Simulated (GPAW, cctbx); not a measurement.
# CsHgBr3: what bonding does to one electron reflection, worked out

CsHgBr3, Pm-3m (no. 221), a = 5.6900 Å, b = 5.6900 Å, c = 5.6900 Å, α = 90.00°, β = 90.00°, γ = 90.00°.

| atom | mult. | x | y | z |
| --- | --- | --- | --- | --- |
| Hg1 | 1 | 1/2 | 1/2 | 1/2 |
| Cs1 | 1 | 0 | 0 | 0 |
| Br1 | 3 | 0 | 1/2 | 1/2 |

The structure was built from the perovskite structure type, with a starting volume within about 10 % of a database entry's, and then relaxed; it need not be the stable form.

A DFT run (GPAW, PBE, 450 eV, 4×4×4 k-points, Fermi–Dirac width 0.05 eV) gives the static X-ray structure factor of 010 as 58.284 e for the conventional cell; superposed free atoms give 58.405 e. **Problem.** Find the Fourier component V of the crystal potential and the two-beam extinction distance at 200 kV in both cases.

### 1. Geometry

The cell volume is Ω = 184.22 Å³ and d(010) = 5.6900 Å, so g = 1/d = 0.1757 Å⁻¹.

### 2. The nuclei

Electrons feel nuclei as well as electrons, so the nuclear charges are summed with the same phases.

Phase sums Σ exp(2πi h·x), turned so that the total is real and positive: Hg +1.000, Cs -1.000, Br +1.000. Then F_Z = 80 × (+1.000) + 55 × (-1.000) + 35 × (+1.000) = 60.00 e. The electron term has the same sign for this reflection.

### 3. Mott–Bethe

Poisson's equation, term by term, gives V = (e/4πε₀)(F_Z − F)/(πΩg²), with e/4πε₀ = 14.3996 V Å.

The prefactor is 14.3996 × 5.6900²/(π × 184.22) = 0.80553 V per electron. Free atoms: (60.00 − 58.405) × 0.80553 = 1.285 V. Crystal: (60.00 − 58.284) × 0.80553 = 1.382 V. F changes by -0.21 % and V by +7.6 %: the same 0.12 e is measured against F_Z − F = 1.6 e in place of F = 58.4 e.

### 4. Extinction distance

In the two-beam case ξ = 1/(λU) with U = 2γm₀eV/h², that is ξ = 150.41 V Å²/(γλV).

At 200 kV, λ = 0.02508 Å and γ = 1.3914. Free atoms: ξ = 3355 Å. Crystal: ξ = 3118 Å. The thickness fringes go as sin²(πt/ξ), so the two patterns slip by a quarter of a period when t|1/ξ₁ − 1/ξ₀| = 1/4, at t ≈ 1106 nm, thicker than usual samples. Thermal motion, absorption and many-beam coupling, left out here, change a real pattern.

### 5. Answer

V(010) is 1.38 V against 1.28 V, and ξ is 3118 against 3355 Å. Limits: static atoms, two beams.

Run times and hardware (CsHgBr3), on shared hosts:

| program | run | level | atoms | k-mesh | cutoff | hardware | wall time |
| --- | --- | --- | --- | --- | --- | --- | --- |
| GPAW | relaxation | PBE | 5 | 3×3×3 | 570 eV | 4 MPI ranks of Intel Xeon Platinum 8488C (Sapphire Rapids) | 15 s |
| GPAW | SCF and density | PBE | 5 | 4×4×4 | 450 eV | 4 MPI ranks of Intel Xeon Platinum 8488C (Sapphire Rapids) | 9.1 s |
| cctbx | structure factors | – | – | – | – | 1 thread of Intel Xeon Platinum 8488C (Sapphire Rapids) | 0.22 s |

Each time is that of one step. Some steps read the files of earlier runs, which need not all be listed here.
